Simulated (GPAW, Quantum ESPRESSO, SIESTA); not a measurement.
# Birch–Murnaghan line for zincblende InP, SIESTA DZP, PBE

Calculated with SIESTA 5.4.2: PBE; DZP orbitals, shift 0.01 Ry, mesh 400 Ry; k-mesh 7×7×7. The volume is changed in steps from typed lattice constants. V0 = 26.32 Å³ an atom is where a Birch–Murnaghan fit to this level's pressures, the withheld one apart, crosses zero; rows within 2.5 % of V0 are left out, since F is ill-conditioned there. The typed cell is scaled evenly, with no relaxation, and each row is a single point.

| volume (Å³/atom) | pressure (GPa) |
| --- | --- |
| 24.346 | 5.645 |
| 24.876 | 3.847 |
| 25.405 | 2.28 |
| 26.993 | -1.429 |
| 27.522 | -2.341 |
| 28.052 | -3.177 |
| 28.581 | ? |

Task: Fit the third-order Birch–Murnaghan equation to the rows given and extrapolate to the withheld row.

**Working.**

Take the Eulerian strain f = ½[(V0/V)^(2/3) − 1] and the normalised pressure F = P / [3f(1 + 2f)^(5/2)]. The third-order Birch–Murnaghan equation is then the line F = B0 + (3/2)B0(B′ − 4) f, so u = f and v = F.

| u = f | v = F (GPa) |
| --- | --- |
| 0.0266744 | 61.9467 |
| 0.0191668 | 60.8989 |
| 0.0119346 | 60.0338 |
| -0.00834572 | 59.5282 |
| -0.0146661 | 57.3176 |
| -0.0207986 | 56.6227 |

With n = 6: mean u = 0.00232754, mean v = 59.3913, Σ(u − ū)² = 0.0019061, Σ(u − ū)(v − v̄) = 0.19158. Slope b = 0.19158 / 0.0019061 = 100.51; intercept a = v̄ − b ū = 59.157.

So B0 = 59.16 GPa and B′ = 4 + 2b/(3a) = 5.13. At the withheld volume f = -0.02673, F = 56.47 GPa, and P = 3f(1 + 2f)^(5/2) F.

Prediction at 28.581: -3.947 GPa. The run gave -3.953 GPa, so the fit is high by 0.0058 GPa (0.15 % of the value).

A fit to this level's energies over the whole scan gives V0 = 26.319 Å³, B0 = 59.13 GPa and B′ = 5.15. Among the rows given, the largest miss of the fit is at 26.993, by 0.029 GPa (0.30 % of the range of the table).

Limits: The nuclei are static. The DFT runs use Fermi–Dirac occupations of width 0.01 eV, and energies are free energies. The pressures scatter by 0.02 GPa r.m.s. about a smooth curve, which shows enlarged in F and loosens B′.

Wall times in the study that this comes from, which may hold more runs than are used here (SIESTA, single point, PBE, InP, 2 atoms, k-mesh 7×7×7, basis DZP): 9 runs, 9.5 to 11 s each, on 2 MPI ranks of Arm Neoverse V2, shared host.

[Hosts, paths, dates, database ids (printed as entryN), source tags and the programs' standing remarks are cut or masked in the printed files.]

[This study's Quantum ESPRESSO runs used version 7.5.]
